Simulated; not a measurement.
**K on Nb(110): change of the work function**

How does K on the top site change the work function of Nb(110) as the layer fills?

Program: an electronic-structure code. Level of theory: plane-wave DFT, PBE-D3(BJ), built-in PAW, in the first sound run; inputs show where later runs differ. Results are calculated unless marked as measured.

## (1) The structure

The cell holds 4 atoms: 4 Nb. Its edges and angles: a = 2.858 Å, b = 2.858 Å, c = 25.000 Å, α = 90.0°, β = 90.0°, γ = 70.5°. Vacuum lies along c.

## (2) The clean slab

The bare slab comes first, as the zero from which every change is counted. The two lowest layers are held at bulk places and the upper ones relax. The dipole correction removes the false field that a one-sided slab makes across the periodic vacuum, so each face gets a flat vacuum level of its own.

input.yaml reads:

```yaml
crystal:
  lattice:
    - [2.3334523779, -1.65, 0.0]
    - [2.3334523779, 1.65, 0.0]
    - [0.0, 0.0, 25.0003571337]
  atoms:
    - { symbol: Nb, position: [0.0, 0.0, 0.3599948573] }
    - { symbol: Nb, position: [0.5, 0.5, 0.4533316191] }
    - { symbol: Nb, position: [0.0, 0.0, 0.5466683809] }
    - { symbol: Nb, position: [0.5, 0.5, 0.6400051427] }
kpoints:
  mp_grid: { grid: [11, 11, 1] }
hamiltonian:
  xc: pbe
  dispersion: d3bj
scf:
  occupations: { method: fermi_dirac, width: 0.1 }
  convergence: { dr2_threshold: 1.0e-08 }
efield:
  axis: 3
  dipole_correction: true
  ramp_position: 0.97
  ramp_width: 0.06
relax:
  f_tol: 0.02
  max_steps: 60
  constraints: [{ sites: [0, 1] }]
output:
  write_potential: true
  write_density: true
  volumetric_format: npy
```

Run with:

```bash
$ dft run input.yaml --threads 4 --pin off --max-ram 12288MiB --backend cpu --events-out ev --progress --plain --runs-dir out
```

Numbers of over 12 decimals in the logs are rounded to 6 here.

The log of the run:

```text
Engine: dft, aarch64-unknown-linux-gnu
Pseudopotentials: kind: paw
Pseudopotential: Nb, paw, valence charge 13, recommended cutoff 420 eV (normal), Nb.paw
Functional definition: PBE
  parameter kappa = 0.804
  parameter beta = 0.066725
  exchange = pbe_x(kappa = kappa, mu = beta*pi^2/3)
  correlation = pbe_c(beta = beta)
Crystal: 4 atoms, lattice volume = 192.513 Å³
Basis set: ecut = 420 eV, 3769 PW (Γ), exchange–correlation on 40×40×360 points (8 copies of the dense FFT grid, shifted against one another)
Bands: 32, of which v1, the nominal top of the filled ones, is band 26 counted from 1 (25 counted from 0)
Symmetry: 4 space group operations
k-points: 36 of 121
Non-local potential: Nb, projectors of the file, l = 0: 3, l = 1: 2, l = 2: 2, l = 3: 1
PAW form: soft (Blöchl's): semilocal exchange-correlation on the pseudo side does not see the compensation charge
PAW one-centre angular grid: Nb, 590 points (default); XC on 64 Gauss nodes
Initial density: superposition of atomic densities (neutral atoms: chi_scale 0, normalization atom), corrected by the library's trained network
Initial wavefunctions: pseudopotential atomic-orbital guess
Functional: x = pbe(κ = 0.804, μ = 0.219515), c = pbe(β = 0.066725)
SCF iter   1: F=—  HF=-18209.478762 eV  |F-HF|=—  |Δ(HF+E_count)|=         —  Δρ=9.53e-3  dr2=3.20e0  ethr=1.77e-3  p=0.000 e·Å  D=2.85e-14 V/Å  ΔV_dip=-0.00 eV  dr2_dipole=2.46e-7  V_vac-E_F(+/−)=4.88/4.88 eV  ⟨swp⟩=7.8  Hψ=5511  notcnv=0
efield: sawtooth ramp at fractional position 0.9700 (set: `efield.ramp_position`, or a place that a band, a saddle search or an elastic batch's reference lends), width 0.0600; the density the first Hamiltonian is built on has a dipole p = 0.000 e·Å; the dipole correction subtracts the counter field D = 2.85e-14 V/Å, which shifts the + side's vacuum level by -0.00 eV against the − side's; the planar-averaged density in the ramp window peaks in size at 3.8e-6 e/Å³
preconditioner: auto → LDOS  [metal: Δε(μ)=0.027 eV  Ē_g=3.353 eV  σ=0.100 eV  W_gap=0.07  n_scr=16 (ndim 8)  ℏωp=12.0 eV  f_vac=0.550  D(μ)=5.55/eV (n_scr^D=18)  β→1.0]
SCF iter   2: F=—  HF=-18209.379075 eV  |F-HF|=—  |Δ(HF+E_count)|=   9.97e-2  Δρ=2.37e-3  dr2=4.31e-2  ethr=1.77e-3  p=0.000 e·Å  D=4.34e-5 V/Å  ΔV_dip=-0.00 eV  dr2_dipole=4.29e-7  V_vac-E_F(+/−)=4.52/4.53 eV  ⟨swp⟩=1.9  Hψ=1509  notcnv=0
SCF iter   3: F=—  HF=-18209.379594 eV  |F-HF|=—  |Δ(HF+E_count)|=   5.19e-4  Δρ=7.17e-4  dr2=6.64e-3  ethr=8.29e-5  p=0.000 e·Å  D=6.08e-6 V/Å  ΔV_dip=-0.00 eV  dr2_dipole=3.47e-9  V_vac-E_F(+/−)=4.55/4.55 eV  ⟨swp⟩=2.5  Hψ=1665  notcnv=0
SCF iter   4: F=—  HF=-18209.379397 eV  |F-HF|=—  |Δ(HF+E_count)|=   1.97e-4  Δρ=1.83e-4  dr2=1.15e-4  ethr=1.28e-5  p=0.000 e·Å  D=4.83e-6 V/Å  ΔV_dip=-0.00 eV  dr2_dipole=7.22e-11  V_vac-E_F(+/−)=4.53/4.53 eV  ⟨swp⟩=2.1  Hψ=1514  notcnv=0
SCF iter   5: F=—  HF=-18209.379400 eV  |F-HF|=—  |Δ(HF+E_count)|=   3.38e-6  Δρ=4.39e-5  dr2=4.87e-6  ethr=2.20e-7  p=0.000 e·Å  D=1.76e-6 V/Å  ΔV_dip=-0.00 eV  dr2_dipole=1.35e-10  V_vac-E_F(+/−)=4.53/4.53 eV  ⟨swp⟩=2.9  Hψ=2026  notcnv=0
SCF iter   6: F=—  HF=-18209.379257 eV  |F-HF|=—  |Δ(HF+E_count)|=   1.43e-4  Δρ=1.62e-5  dr2=5.65e-7  ethr=9.37e-9  p=0.000 e·Å  D=9.57e-7 V/Å  ΔV_dip=-0.00 eV  dr2_dipole=2.10e-15  V_vac-E_F(+/−)=4.53/4.53 eV  ⟨swp⟩=2.6  Hψ=2134  notcnv=0
SCF iter   7: F=—  HF=-18209.379257 eV  |F-HF|=—  |Δ(HF+E_count)|=   3.90e-7  Δρ=5.69e-6  dr2=1.97e-7  ethr=1.09e-9  p=0.000 e·Å  D=3.15e-7 V/Å  ΔV_dip=-0.00 eV  dr2_dipole=5.46e-12  V_vac-E_F(+/−)=4.53/4.53 eV  ⟨swp⟩=2.5  Hψ=2112  notcnv=0
SCF iter   8: F=-18209.379257 eV  HF=-18209.379257 eV  |F-HF|=1.47e-8  |Δ(HF+E_count)|=   3.00e-8  Δρ=1.50e-6  dr2=6.80e-9  ethr=1.92e-11  p=0.000 e·Å  D=1.64e-7 V/Å  ΔV_dip=-0.00 eV  dr2_dipole=3.64e-13  V_vac-E_F(+/−)=4.53/4.53 eV  ⟨swp⟩=8.8  Hψ=9073  notcnv=0
SCF 1 converged in 8 iterations: F = -18209.379257 eV  dr2 = 6.80e-9
  greatest PAW one-centre occupation: 0.998 electrons in one spin orbital (limit 2), on the Nb atom at site 1 (counted from 0), in its partial waves of l = 0
relax step   1: F+E_penalty+E_count = -18209.37925710 eV  Δ(F+E_penalty+E_count) = +0.000e0 eV  max|allowed force component| = 5.242e-1 eV/Å  Δτ_max = 0.0000 Å  (8 SCF iters, accepted)
Initial density: handed on by an earlier stage of this run
Initial wavefunctions: those handed on with the density
iter 1 solved again at ethr=2.31e-3 eV; its pass at ethr=3.10e-3 eV (dr2=1.20e0 eV) is discarded
SCF iter   1: F=—  HF=-18209.476338 eV  |F-HF|=—  |Δ(HF+E_count)|=         —  Δρ=1.10e-2  dr2=1.08e0  ethr=2.31e-3  p=0.000 e·Å  D=2.80e-7 V/Å  ΔV_dip=-0.00 eV  dr2_dipole=2.45e-2  V_vac-E_F(+/−)=4.57/4.57 eV  ⟨swp⟩=1.0  Hψ=4366  notcnv=0
efield: sawtooth ramp at fractional position 0.9700 (set: `efield.ramp_position`, or a place that a band, a saddle search or an elastic batch's reference lends), width 0.0600; the density the first Hamiltonian is built on has a dipole p = 0.000 e·Å; the dipole correction subtracts the counter field D = 2.80e-7 V/Å, which shifts the + side's vacuum level by -0.00 eV against the − side's; the planar-averaged density in the ramp window peaks in size at 1.4e-6 e/Å³
preconditioner: auto → LDOS  [metal: Δε(μ)=0.011 eV  Ē_g=3.418 eV  σ=0.100 eV  W_gap=0.03  n_scr=16 (ndim 8)  ℏωp=12.0 eV  f_vac=0.558  D(μ)=4.92/eV (n_scr^D=16)  β→1.0]
SCF iter   2: F=—  HF=-18209.416036 eV  |F-HF|=—  |Δ(HF+E_count)|=   6.03e-2  Δρ=4.49e-3  dr2=1.55e-1  ethr=2.07e-3  p=0.010 e·Å  D=9.11e-3 V/Å  ΔV_dip=-0.23 eV  dr2_dipole=1.64e-6  V_vac-E_F(+/−)=4.30/4.53 eV  ⟨swp⟩=2.3  Hψ=1703  notcnv=0
SCF iter   3: F=—  HF=-18209.406551 eV  |F-HF|=—  |Δ(HF+E_count)|=   9.48e-3  Δρ=1.85e-3  dr2=2.97e-2  ethr=2.98e-4  p=0.004 e·Å  D=3.75e-3 V/Å  ΔV_dip=-0.09 eV  dr2_dipole=1.34e-3  V_vac-E_F(+/−)=4.45/4.54 eV  ⟨swp⟩=2.9  Hψ=2182  notcnv=0
SCF iter   4: F=—  HF=-18209.402808 eV  |F-HF|=—  |Δ(HF+E_count)|=   3.74e-3  Δρ=4.33e-4  dr2=1.13e-3  ethr=5.71e-5  p=0.005 e·Å  D=4.65e-3 V/Å  ΔV_dip=-0.12 eV  dr2_dipole=8.42e-6  V_vac-E_F(+/−)=4.42/4.54 eV  ⟨swp⟩=2.3  Hψ=1749  notcnv=0
SCF iter   5: F=—  HF=-18209.402862 eV  |F-HF|=—  |Δ(HF+E_count)|=   5.39e-5  Δρ=1.19e-4  dr2=4.43e-5  ethr=2.17e-6  p=0.005 e·Å  D=4.73e-3 V/Å  ΔV_dip=-0.12 eV  dr2_dipole=1.31e-7  V_vac-E_F(+/−)=4.42/4.54 eV  ⟨swp⟩=2.1  Hψ=1588  notcnv=0
SCF iter   6: F=—  HF=-18209.402893 eV  |F-HF|=—  |Δ(HF+E_count)|=   3.04e-5  Δρ=3.75e-5  dr2=7.28e-6  ethr=8.53e-8  p=0.005 e·Å  D=4.56e-3 V/Å  ΔV_dip=-0.11 eV  dr2_dipole=5.84e-7  V_vac-E_F(+/−)=4.42/4.54 eV  ⟨swp⟩=2.7  Hψ=2211  notcnv=0
[...]
preconditioner: auto → LDOS  [metal: Δε(μ)=0.015 eV  Ē_g=3.360 eV  σ=0.100 eV  W_gap=0.04  n_scr=16 (ndim 8)  ℏωp=12.0 eV  f_vac=0.556  D(μ)=5.09/eV (n_scr^D=16)  β→1.0]
SCF iter   2: F=—  HF=-18209.418064 eV  |F-HF|=—  |Δ(HF+E_count)|=   5.76e-3  Δρ=1.30e-3  dr2=9.85e-3  ethr=2.69e-4  p=0.002 e·Å  D=1.55e-3 V/Å  ΔV_dip=-0.04 eV  dr2_dipole=1.92e-3  V_vac-E_F(+/−)=4.50/4.54 eV  ⟨swp⟩=1.8  Hψ=1577  notcnv=0
SCF iter   3: F=—  HF=-18209.417929 eV  |F-HF|=—  |Δ(HF+E_count)|=   1.35e-4  Δρ=8.54e-4  dr2=5.39e-3  ethr=1.89e-5  p=0.003 e·Å  D=3.24e-3 V/Å  ΔV_dip=-0.08 eV  dr2_dipole=9.82e-5  V_vac-E_F(+/−)=4.45/4.54 eV  ⟨swp⟩=2.9  Hψ=2150  notcnv=0
SCF iter   4: F=—  HF=-18209.416955 eV  |F-HF|=—  |Δ(HF+E_count)|=   9.74e-4  Δρ=1.12e-4  dr2=1.90e-5  ethr=1.04e-5  p=0.003 e·Å  D=2.52e-3 V/Å  ΔV_dip=-0.06 eV  dr2_dipole=5.63e-8  V_vac-E_F(+/−)=4.47/4.54 eV  ⟨swp⟩=2.2  Hψ=1759  notcnv=0
SCF iter   5: F=—  HF=-18209.416964 eV  |F-HF|=—  |Δ(HF+E_count)|=   9.25e-6  Δρ=3.93e-5  dr2=4.07e-6  ethr=3.66e-8  p=0.003 e·Å  D=2.48e-3 V/Å  ΔV_dip=-0.06 eV  dr2_dipole=1.04e-9  V_vac-E_F(+/−)=4.48/4.54 eV  ⟨swp⟩=3.0  Hψ=2288  notcnv=0
SCF iter   6: F=—  HF=-18209.416820 eV  |F-HF|=—  |Δ(HF+E_count)|=   1.44e-4  Δρ=1.22e-5  dr2=8.21e-7  ethr=7.83e-9  p=0.003 e·Å  D=2.48e-3 V/Å  ΔV_dip=-0.06 eV  dr2_dipole=3.28e-7  V_vac-E_F(+/−)=4.48/4.54 eV  ⟨swp⟩=2.1  Hψ=1657  notcnv=0
SCF iter   7: F=—  HF=-18209.416820 eV  |F-HF|=—  |Δ(HF+E_count)|=   1.28e-7  Δρ=3.39e-6  dr2=2.42e-8  ethr=1.58e-9  p=0.003 e·Å  D=2.46e-3 V/Å  ΔV_dip=-0.06 eV  dr2_dipole=3.23e-11  V_vac-E_F(+/−)=4.48/4.54 eV  ⟨swp⟩=2.2  Hψ=1633  notcnv=0
SCF iter   8: F=-18209.416820 eV  HF=-18209.416820 eV  |F-HF|=6.95e-9  |Δ(HF+E_count)|=   2.61e-8  Δρ=1.16e-6  dr2=2.46e-9  ethr=1.92e-11  p=0.003 e·Å  D=2.47e-3 V/Å  ΔV_dip=-0.06 eV  dr2_dipole=2.21e-11  V_vac-E_F(+/−)=4.48/4.54 eV  ⟨swp⟩=10.0  Hψ=8369  notcnv=0
SCF 3 converged in 8 iterations: F = -18209.416820 eV  dr2 = 2.46e-9
relax step   3: F+E_penalty+E_count = -18209.41681972 eV  Δ(F+E_penalty+E_count) = -1.408e-2 eV  max|allowed force component| = 7.615e-2 eV/Å  Δτ_max = 0.0393 Å  (8 SCF iters, accepted)
[...]
relax step   4: F+E_penalty+E_count = -18209.41686214 eV  Δ(F+E_penalty+E_count) = -4.242e-5 eV  max|allowed force component| = 5.338e-2 eV/Å  Δτ_max = 0.0328 Å  (8 SCF iters, accepted)
SCF iter   1: F=—  HF=-18209.418591 eV  |F-HF|=—  |Δ(HF+E_count)|=         —  Δρ=1.40e-3  dr2=3.29e-2  ethr=6.30e-4  p=0.003 e·Å  D=2.51e-3 V/Å  ΔV_dip=-0.06 eV  dr2_dipole=4.82e-3  V_vac-E_F(+/−)=4.48/4.54 eV  ⟨swp⟩=2.1  Hψ=1890  notcnv=0
efield: sawtooth ramp at fractional position 0.9700 (set: `efield.ramp_position`, or a place that a band, a saddle search or an elastic batch's reference lends), width 0.0600; the density the first Hamiltonian is built on has a dipole p = 0.003 e·Å; the dipole correction subtracts the counter field D = 2.51e-3 V/Å, which shifts the + side's vacuum level by -0.06 eV against the − side's; the planar-averaged density in the ramp window peaks in size at 9.8e-7 e/Å³
preconditioner: auto → LDOS  [metal: Δε(μ)=0.024 eV  Ē_g=3.361 eV  σ=0.100 eV  W_gap=0.06  n_scr=16 (ndim 8)  ℏωp=12.0 eV  f_vac=0.556  D(μ)=5.09/eV (n_scr^D=16)  β→1.0]
SCF iter   2: F=—  HF=-18209.417639 eV  |F-HF|=—  |Δ(HF+E_count)|=   9.52e-4  Δρ=2.99e-4  dr2=6.99e-4  ethr=6.32e-5  p=0.003 e·Å  D=2.79e-3 V/Å  ΔV_dip=-0.07 eV  dr2_dipole=1.41e-4  V_vac-E_F(+/−)=4.46/4.53 eV  ⟨swp⟩=1.0  Hψ=1440  notcnv=0
SCF iter   3: F=—  HF=-18209.417625 eV  |F-HF|=—  |Δ(HF+E_count)|=   1.37e-5  Δρ=1.46e-4  dr2=9.81e-5  ethr=1.34e-6  p=0.003 e·Å  D=2.56e-3 V/Å  ΔV_dip=-0.06 eV  dr2_dipole=3.31e-6  V_vac-E_F(+/−)=4.47/4.54 eV  ⟨swp⟩=2.7  Hψ=2112  notcnv=0
SCF iter   4: F=—  HF=-18209.417616 eV  |F-HF|=—  |Δ(HF+E_count)|=   9.14e-6  Δρ=3.16e-5  dr2=6.40e-6  ethr=1.89e-7  p=0.003 e·Å  D=2.63e-3 V/Å  ΔV_dip=-0.07 eV  dr2_dipole=4.81e-9  V_vac-E_F(+/−)=4.47/4.54 eV  ⟨swp⟩=2.1  Hψ=1745  notcnv=0
SCF iter   5: F=—  HF=-18209.417465 eV  |F-HF|=—  |Δ(HF+E_count)|=   1.51e-4  Δρ=8.25e-6  dr2=4.27e-7  ethr=1.23e-8  p=0.003 e·Å  D=2.57e-3 V/Å  ΔV_dip=-0.06 eV  dr2_dipole=9.32e-8  V_vac-E_F(+/−)=4.47/4.54 eV  ⟨swp⟩=2.9  Hψ=2197  notcnv=0
SCF iter   6: F=—  HF=-18209.417465 eV  |F-HF|=—  |Δ(HF+E_count)|=   1.29e-7  Δρ=2.66e-6  dr2=2.97e-8  ethr=8.21e-10  p=0.003 e·Å  D=2.55e-3 V/Å  ΔV_dip=-0.06 eV  dr2_dipole=1.18e-8  V_vac-E_F(+/−)=4.47/4.54 eV  ⟨swp⟩=2.4  Hψ=1700  notcnv=0
SCF iter   7: F=-18209.417465 eV  HF=-18209.417465 eV  |F-HF|=1.71e-9  |Δ(HF+E_count)|=   2.63e-8  Δρ=1.10e-6  dr2=3.27e-9  ethr=1.92e-11  p=0.003 e·Å  D=2.54e-3 V/Å  ΔV_dip=-0.06 eV  dr2_dipole=2.31e-10  V_vac-E_F(+/−)=4.47/4.54 eV  ⟨swp⟩=10.1  Hψ=8194  notcnv=0
SCF 5 converged in 7 iterations: F = -18209.417465 eV  dr2 = 3.27e-9
relax step   5: F+E_penalty+E_count = -18209.41746508 eV  Δ(F+E_penalty+E_count) = -6.029e-4 eV  max|allowed force component| = 1.894e-3 eV/Å  Δτ_max = 0.0168 Å  (7 SCF iters, accepted)
NSCF: frozen V_eff on 36 k-points
the band table was solved once a step of the walk had ended and its energy, with any forces and stress, was formed, with the checks that follow a solve (5594 applications of the Hamiltonian). They found nothing against the state; the energy, forces and stress were not computed again (output.eigenvalues in the input reference)
SCF converged after 7 iterations
Free energy (F): -18209.417465 eV
Harris-Foulkes:  -18209.417465 eV  (|F-HF|=1.71e-9)
Internal energy: -18209.247378 eV  (E = F + TS)
E sigma→0 (E₀):  -18209.332421 eV
Entropy (-TS):   -0.170087 eV (-42.522 meV/atom)
Fermi energy:    3.999775 eV
Dipole field:    D = 0.002557 V/Å  (p = 0.002721 e·Å, saw-weighted, corrected)
Work function:   Φ+ = 4.4734 eV   Φ− = 4.5374 eV
Levels:          The Fermi level and band energies are counted from a zero that moves with the ramp; work functions are not
--- Per-component energies (eV) ---
  E_band       = -991.209625
  E_kinetic    = 1576.808429
  E_local      = -57159.730077  (includes V_loc(G=0)·N_el)
  E_nonlocal   = 481.822700
  E_hartree    = 27695.006044
  E_xc         = -699.971327
  E_vxc        = -848.827213  (∫ρ·V_xc dr)
  E_paw        = -12294.140418  (= ΣΔE_a)
  E_vpaw       = -431.305125  (= ΣTr[D̂ρ^β])
  E_aug_tail   = 0.000027  (compensation charges beyond the density's cutoff)
  E_efield     = 0.000003  (sawtooth field / dipole correction)
  E_vefield    = 0.005765  (∫n·V_field dr)
  E_ewald      = 22193.160175
  E_disp       = -2.202933  (pairwise vdW)
  E_smearing   = -0.170087  (= −TS)
  E_closure    = -0.000000  (closes the sum)
  Σ components = -18209.417465   (vs F -18209.417465, Δ=0.00e0)
--- Forces (eV/Å), atoms counted from 1 ---
  atom   1  Nb     0.00000000     0.00000000     0.54596423
  atom   2  Nb     0.00000000     0.00000000    -0.54247297
  atom   3  Nb     0.00000000     0.00000000    -0.00189429
  atom   4  Nb     0.00000000     0.00000000    -0.00158830
  max |Σ_I F_I| component: 8.67e-6 eV/Å
--- Band table (eV; the first three rows and the last of 36) ---
  k-point 0: bands = [... 22 lower, 3.4449, 3.5314, 3.6820, 4.1248, 4.2430, 4.5107, 4.6920, 5.7303, ... 2 higher]
  k-point 1: bands = [... 22 lower, 3.4054, 3.4486, 3.6164, 4.0338, 4.2993, 4.4098, 4.6594, 5.3231, ... 2 higher]
  k-point 2: bands = [... 22 lower, 3.1775, 3.3042, 3.5271, 3.6921, 3.8211, 4.4112, 4.9538, 5.0795, ... 2 higher]
  k-point 35: bands = [... 22 lower, 2.4833, 3.3076, 3.6321, 5.2087, 5.5278, 6.3521, 6.4022, 6.6432, ... 2 higher]
--- Relaxed structure (5 steps of the walk, 5 accepted, 0 SCFs on fresh bases) ---
  F+E_penalty+E_count = -18209.41746508 eV   max|allowed force component| = 1.894e-3 eV/Å
  atoms:
    - { symbol: Nb, position: [0.0, 0.0, 0.359995] }
    - { symbol: Nb, position: [0.5, 0.5, 0.4533316191] }
    - { symbol: Nb, position: [0.0, 0.0, 0.545732] }
    - { symbol: Nb, position: [0.5, 0.5, 0.634014] }
```

The job ended after 18 s (4 threads of Arm Neoverse V2, shared host; peak memory 0.55 GiB; 70 s of CPU time).

The steps of the relaxation:

```
step  energy less that of the first step (eV)  largest force component (eV/Å)
   1                                   0.0000                          0.5242
   2                                  -0.0235                          0.4768
   3                                  -0.0376                          0.0761
   4                                  -0.0376                          0.0534
   5                                  -0.0382                          0.0019
```

Forces are held to the 4 operations that the run works with; a distortion that breaks them can't arise in this run.

The atoms that moved most (Å):

```
atom     dx     dy      dz  length
 Nb4  0.000  0.000  -0.150   0.150
 Nb3  0.000  0.000  -0.023   0.023
```

Final coordinates:

```xyz
4
Lattice="2.3335 -1.6500 0.0000 2.3335 1.6500 0.0000 0.0000 0.0000 25.0004" Properties=species:S:1:pos:R:3
Nb    0.0000    0.0000    9.0000
Nb    2.3335    0.0000   11.3335
Nb    0.0000    0.0000   13.6435
Nb    2.3335    0.0000   15.8506
```

This step gave:

| Quantity | Value |
| --- | --- |
| energy at zero smearing | -18209.3324 eV |
| work function, upper face | 4.473 eV |
| work function, lower face | 4.537 eV |
| dipole along the normal | 0.002721 e·Å |
| step between the vacuum levels | -0.06394 eV |

Running mean over 2.333 Å of the planar mean; the ramp of the sawtooth is left out. Table of electron's electrostatic potential energy less the Fermi level by z:

```
z (Å)  electron's electrostatic potential energy less the Fermi level (eV)
    4                                                                 4.54
    5                                                                 4.52
    6                                                                 4.35
    7                                                                 2.79
    8                                                                -5.86
    9                                                                -11.0
   10                                                                -10.9
   11                                                                -10.9
   12                                                                -11.1
   13                                                                -11.1
   14                                                                -11.4
   15                                                                -12.2
   16                                                                -11.0
   17                                                                -4.28
   18                                                                 3.23
   19                                                                 4.34
   20                                                                 4.46
   21                                                                 4.47
```

The relaxation took 5 steps and lowered the energy by 0.038 eV; the largest force on the free atoms ends at 0.0019 eV/Å.

The work function of the upper face is 4.47 eV.

(Continued in part 2 of 5.)

[Logs are printed without paths, hosts, clocks, repeated set-up lines and the standing remarks that a program may print on its own settings, such as how far it seeks lower states.]

[Hosts, paths, dates, database ids (printed as entryN), source tags and the programs' standing remarks are cut or masked in the printed files.]

[Maps of the electrostatic potential energy from the program leave out the sawtooth potential of an applied field or a dipole correction, so their vacuum need not be flat; planar profiles and work functions include it.]
